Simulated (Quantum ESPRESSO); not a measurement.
# 2H-WSSe, 1 layer: a series in biaxial strain, part 3 of 8

Wanted: a table for 2H-WSSe, 1 layer against biaxial strain, and what can be fitted to it.

Quantum ESPRESSO 7.5; plane-wave DFT, PBE, GBRV ultrasoft pseudopotentials.

So far. Step 2 (Relaxing cell and ions of the reference):  The last row is no step: it is a fresh SCF in the final cell with a new plane-wave basis, -0 meV from the row before. Step 3 (Relaxation with pw.x, -4 %): The relaxation lowers the energy by 16 meV an atom.

## 4. Ground state, -4 %

The self-consistent run of this member.

m0.scf.in reads:

```
&control
  prefix = 'm0.scf'
  outdir = './out'
  pseudo_dir = './pseudo'
  calculation = 'scf'
  tprnfor = .true.
  tefield = .true.
  dipfield = .true.
/
&system
  ibrav = 0
  nat = 3
  ntyp = 3
  ecutwfc = 40
  ecutrho = 200
  occupations = 'smearing'
  smearing = 'fd'
  degauss = 0.002
  edir = 3
  emaxpos = 0.97
  eopreg = 0.04
  eamp = 0.0
  nbnd = 17
/
&electrons
  conv_thr = 1e-09
  mixing_beta = 0.4
  electron_maxstep = 120
  mixing_mode = 'plain'
/
ATOMIC_SPECIES
  Se  78.9710  se_pbe_v1.uspp.F.UPF
  W   183.8400  w_pbe_v1.2.uspp.F.UPF
  S   32.0600  s_pbe_v1.4.uspp.F.UPF
CELL_PARAMETERS angstrom
  3.12089196000000 0.00000000000000 0.00000000000000
  -1.56044598048000 2.70277171968000 0.00000000000000
  0.00000000000000 0.00000000000000 18.60481280800000
ATOMIC_POSITIONS crystal
  Se  0.333333333300 0.666666666700 0.410239127200
  W   0.000000000000 0.000000000000 0.505135053900
  S   0.333333333300 0.666666666700 0.590447620500
K_POINTS automatic
  12 12 1 0 0 0
```

Run with:

```bash
$ OMP_NUM_THREADS=1 mpirun -n 4 pw.x -nk 4 -in m0.scf.in > m0.scf.out
```

The program printed:

```text
[banner, memory and clock lines left out]
Program PWSCF v.7.5 starts
[citation notice left out]

[...]
bravais-lattice index     =            0
     lattice parameter (alat)  =       5.8976  a.u.
     unit-cell volume          =    1059.0343 (a.u.)^3
     number of atoms/cell      =            3
     number of atomic types    =            3
     number of electrons       =        26.00
     number of Kohn-Sham states=           17
     kinetic-energy cutoff     =      40.0000  Ry
     charge density cutoff     =     200.0000  Ry
     scf convergence threshold =      1.0E-09
     mixing beta               =       0.4000
     number of iterations used =            8  plain     mixing
     Exchange-correlation=  SLA  PW   PBX  PBC
                           (   1   4   3   4   0   0   0)

[...]
PseudoPot. # 1 for Se read from file:
     ./pseudo/se_pbe_v1.uspp.F.UPF
     Pseudo is Ultrasoft + core correction, Zval =  6.0
     Generated by new atomic code, or converted to UPF format
     Using radial grid of  877 points,  6 beta functions with:
                l(1) =   0
                l(2) =   0
                l(3) =   1
                l(4) =   1
                l(5) =   2
                l(6) =   2
     Q(r) pseudized with  8 coefficients,  rinner =    1.300   1.300   1.300
                                                       1.300   1.300

     PseudoPot. # 2 for W  read from file:
     ./pseudo/w_pbe_v1.2.uspp.F.UPF
     Pseudo is Ultrasoft + core correction, Zval = 14.0
     Generated by new atomic code, or converted to UPF format
     Using radial grid of  923 points,  8 beta functions with:
                l(1) =   0
                l(2) =   0
                l(3) =   0
                l(4) =   1
                l(5) =   1
                l(6) =   2
                l(7) =   2
                l(8) =   3
     Q(r) pseudized with  6 coefficients,  rinner =    1.350   1.350   1.350
                                                       1.350   1.350   1.350
                                                       1.350

     PseudoPot. # 3 for S  read from file:
     ./pseudo/s_pbe_v1.4.uspp.F.UPF
     Pseudo is Ultrasoft + core correction, Zval =  6.0
     Generated by new atomic code, or converted to UPF format
     Using radial grid of  907 points,  6 beta functions with:
                l(1) =   0
                l(2) =   0
                l(3) =   1
                l(4) =   1
                l(5) =   2
                l(6) =   2
     Q(r) pseudized with  8 coefficients,  rinner =    1.300   1.300   1.300
                                                       1.300   1.300

     atomic species   valence    mass     pseudopotential
     Se                6.00    78.97100     Se( 1.00)
     W                14.00   183.84000     W ( 1.00)
     S                 6.00    32.06000     S ( 1.00)

     No symmetry found

[...]
number of k points=    74  Fermi-Dirac smearing, width (Ry)=  0.0020
[...]
Dense  grid:    50553 G-vectors     FFT dimensions: (  27,  27, 160)

     Smooth grid:    36231 G-vectors     FFT dimensions: (  24,  24, 144)

     Initial potential from superposition of free atoms

     starting charge      25.8996, renormalised to      26.0000

     negative rho (up, down):  6.416E-02 0.000E+00

     Adding external electric field

     Computed dipole along edir(3) :
        Dipole                0.0077 Ry au,          0.0196 Debye
        Dipole field          0.0001 Ry au,

        Potential amp.       -0.0062 Ry
        Total length         33.7517 bohr

     Starting wfcs are   21 randomized atomic wfcs

     per-process dynamical memory:    65.2 Mb

     Self-consistent Calculation

     iteration #  1     ecut=    40.00 Ry     beta= 0.40
     Davidson diagonalization with overlap
     ethr =  1.00E-02,  avg # of iterations =  2.2

     Threshold (ethr) on eigenvalues was too large:
     Diagonalizing with lowered threshold

     Davidson diagonalization with overlap
     ethr =  4.49E-04,  avg # of iterations =  2.0

     negative rho (up, down):  6.531E-02 0.000E+00

     Adding external electric field

     Computed dipole along edir(3) :
        Dipole               -0.3580 Ry au,         -0.9100 Debye
        Dipole field         -0.0042 Ry au,

        Potential amp.        0.2868 Ry
        Total length         33.7517 bohr

     total energy              =    -226.94112423 Ry
     estimated scf accuracy    <       0.13466624 Ry

     iteration #  2     ecut=    40.00 Ry     beta= 0.40
[...]
negative rho (up, down):  6.550E-02 0.000E+00

[...]
Dipole                0.0177 Ry au,          0.0450 Debye
[...]
total energy              =    -226.91048448 Ry
     estimated scf accuracy    <       0.57477324 Ry

     iteration #  3     ecut=    40.00 Ry     beta= 0.40
[...]
negative rho (up, down):  6.633E-02 0.000E+00

[...]
Dipole               -0.0734 Ry au,         -0.1865 Debye
[...]
total energy              =    -226.97068343 Ry
     estimated scf accuracy    <       0.04512001 Ry

     iteration #  4     ecut=    40.00 Ry     beta= 0.40
[...]
negative rho (up, down):  6.682E-02 0.000E+00

[...]
Dipole               -0.0637 Ry au,         -0.1618 Debye
[...]
total energy              =    -226.97393445 Ry
     estimated scf accuracy    <       0.01022099 Ry

     iteration #  5     ecut=    40.00 Ry     beta= 0.40
[...]
negative rho (up, down):  6.748E-02 0.000E+00

[...]
Dipole               -0.0695 Ry au,         -0.1767 Debye
[...]
total energy              =    -226.97540463 Ry
     estimated scf accuracy    <       0.00070259 Ry

     iteration #  6     ecut=    40.00 Ry     beta= 0.40
[...]
negative rho (up, down):  6.757E-02 0.000E+00

[...]
Dipole               -0.0684 Ry au,         -0.1738 Debye
[...]
total energy              =    -226.97547913 Ry
     estimated scf accuracy    <       0.00002506 Ry

[...]
iteration #  9     ecut=    40.00 Ry     beta= 0.40
[...]
negative rho (up, down):  6.749E-02 0.000E+00

[...]
Dipole               -0.0678 Ry au,         -0.1724 Debye
[...]
total energy              =    -226.97550637 Ry
     estimated scf accuracy    <       0.00000010 Ry

     iteration # 10     ecut=    40.00 Ry     beta= 0.40
[...]
negative rho (up, down):  6.748E-02 0.000E+00

[...]
Dipole               -0.0677 Ry au,         -0.1721 Debye
[...]
total energy              =    -226.97550638 Ry
     estimated scf accuracy    <       0.00000001 Ry

     iteration # 11     ecut=    40.00 Ry     beta= 0.40
[...]
negative rho (up, down):  6.748E-02 0.000E+00

[...]
Dipole               -0.0677 Ry au,         -0.1722 Debye
[...]
total energy              =    -226.97550639 Ry
     estimated scf accuracy    <          2.2E-09 Ry

     iteration # 12     ecut=    40.00 Ry     beta= 0.40
[...]
negative rho (up, down):  6.748E-02 0.000E+00

[...]
Dipole               -0.0678 Ry au,         -0.1723 Debye
[...]
End of self-consistent calculation

          k = 0.0000 0.0000 0.0000 (  4493 PWs)   bands (ev):

   -73.2764 -37.5987 -37.3214 -37.3214 -14.5331 -13.0670  -6.0113  -2.1151
    -1.7608  -1.7608  -0.2455  -0.2455   0.0286   3.8036   3.8036   4.0992
     4.0992

          k = 0.0000 0.0962 0.0000 (  4473 PWs)   bands (ev):

   -73.2749 -37.5934 -37.3488 -37.3276 -14.4088 -13.0038  -5.8546  -2.3632
    -1.9573  -1.6668  -0.4184  -0.4179   0.0585   3.4875   3.7163   3.7941
     4.1677

[...]
the Fermi energy is     1.6218 ev

!    total energy              =    -226.97550639 Ry
     estimated scf accuracy    <          1.0E-10 Ry
     smearing contrib. (-TS)   =      -0.00000000 Ry
     internal energy E=F+TS    =    -226.97550639 Ry

     The total energy is F=E-TS. E is the sum of the following terms:
     one-electron contribution =    -999.78419621 Ry
     hartree contribution      =     500.86797340 Ry
     xc contribution           =     -79.56740019 Ry
     ewald contribution        =     351.50806210 Ry
     electric field correction =       0.00005451 Ry

     convergence has been achieved in  12 iterations

     negative rho (up, down):  6.748E-02 0.000E+00

     Forces acting on atoms (cartesian axes, Ry/au):

     atom    1 type  1   force =     0.00000006    0.00000003   -0.00040915
     atom    2 type  2   force =    -0.00000009   -0.00000005   -0.00002596
     atom    3 type  3   force =     0.00000003    0.00000002    0.00043511

     Total force =     0.000598     Total SCF correction =     0.000041

[...]
```

It took 40 s on 4 MPI ranks of Arm Neoverse V1, shared host; peak memory 0.55 GiB; 2.7 min of CPU time.

Numbers from this step:

```
free energy                          : -3088.1591 eV
Fermi energy                         : 1.622 eV
dipole along the normal              : -0.03587 e·Å
valence top, on the run's zero       : 0.6115 eV
conduction bottom, on the run's zero : 2.209 eV
gap by band count                    : 1.597 eV
```

## 5. Potential by pp.x, -4 %

plot_num = 11 writes the bare and Hartree potential, from which vacuum levels or, in a crystal, the mean potential are read.

m0.pot.in reads:

```
&inputpp
  prefix = 'm0.scf'
  outdir = './out'
  filplot = 'm0.pot.dat'
  plot_num = 11
/
```

Run with:

```bash
$ OMP_NUM_THREADS=1 mpirun -n 4 pp.x -in m0.pot.in > m0.pot.out
```

The program printed:

```text
[banner, memory and clock lines left out]
Program POST-PROC v.7.5 starts

          URL

     ./out/m0.scf.save/

     IMPORTANT: XC functional enforced from input :
     Exchange-correlation= PBE
                           (   1   4   3   4   0   0   0)
     Any further DFT definition will be discarded
     Please, verify this is what you really want

     negative rho (up, down):  6.748E-02 0.000E+00

     Adding external electric field

     Computed dipole along edir(3) :
        Dipole               -0.0678 Ry au,         -0.1723 Debye
        Dipole field         -0.0008 Ry au,

        Potential amp.        0.0543 Ry
        Total length         33.7517 bohr

     Calling punch_plot, plot_num =  11

     Adding external electric field

     Computed dipole along edir(3) :
        Dipole               -0.0678 Ry au,         -0.1723 Debye
        Dipole field         -0.0008 Ry au,

        Potential amp.        0.0543 Ry
        Total length         33.7517 bohr

     Writing data to file  m0.pot.dat
     Message from routine chdens:
     namelist plot not found or invalid, exiting
```

Wall time 1.2 s (4 MPI ranks); peak memory 0.12 GiB; 4.5 s of CPU time.

Read from the output:

- slope of the potential above: 6.04e-5 eV/Å
- upper vacuum line continued to the top atoms, over the valence top: 5.656 eV
- slope of the potential below: -8.67e-5 eV/Å
- lower vacuum line continued to the bottom atoms, over the valence top: 4.886 eV
- vacuum level at the upper face over the valence top of the mesh: 5.656 eV
- vacuum level at the lower face over the valence top of the mesh: 4.887 eV

Electrostatic potential energy of an electron, with the sawtooth; zero at the highest filled level of the SCF mesh. The potential energy, planar mean by z:

| z (Å) | potential energy, planar mean (eV) |
| --- | --- |
| 0.0 | 5.08 |
| 0.5 | 4.89 |
| 1.0 | 4.89 |
| 1.5 | 4.89 |
| 2.0 | 4.89 |
| 2.5 | 4.89 |
| 3.0 | 4.89 |
| 3.5 | 4.89 |
| 4.0 | 4.89 |
| 4.5 | 4.88 |
| 5.0 | 4.86 |
| 5.5 | 4.79 |
| 6.0 | 4.44 |
| 6.5 | 2.89 |
| 7.0 | -4.14 |
| 7.5 | -17.5 |
| 8.0 | -13.1 |
| 8.5 | -5.27 |
| 9.0 | -10.4 |
| 9.5 | -12.5 |
| 10.0 | -8.13 |
| 10.5 | -8.25 |
| 11.0 | -13.9 |
| 11.5 | -4.30 |
| 12.0 | 3.49 |
| 12.5 | 5.21 |
| 13.0 | 5.56 |
| 13.5 | 5.63 |
| 14.0 | 5.65 |
| 14.5 | 5.65 |
| 15.0 | 5.66 |
| 15.5 | 5.66 |
| 16.0 | 5.66 |
| 16.5 | 5.66 |
| 17.0 | 5.66 |
| 17.5 | 5.66 |
| 18.0 | 5.66 |

(Continued in part 4 of 8.)

[Logs are printed without paths, hosts, clocks, repeated set-up lines and the standing remarks that a program may print on its own settings, such as how far it seeks lower states.]

[Hosts, paths, dates, database ids (printed as entryN), source tags and the programs' standing remarks are cut or masked in the printed files.]

[Maps of the electrostatic potential energy from the unnamed code leave out the sawtooth potential of an applied field or a dipole correction, so their vacuum need not be flat; planar profiles and work functions include it.]
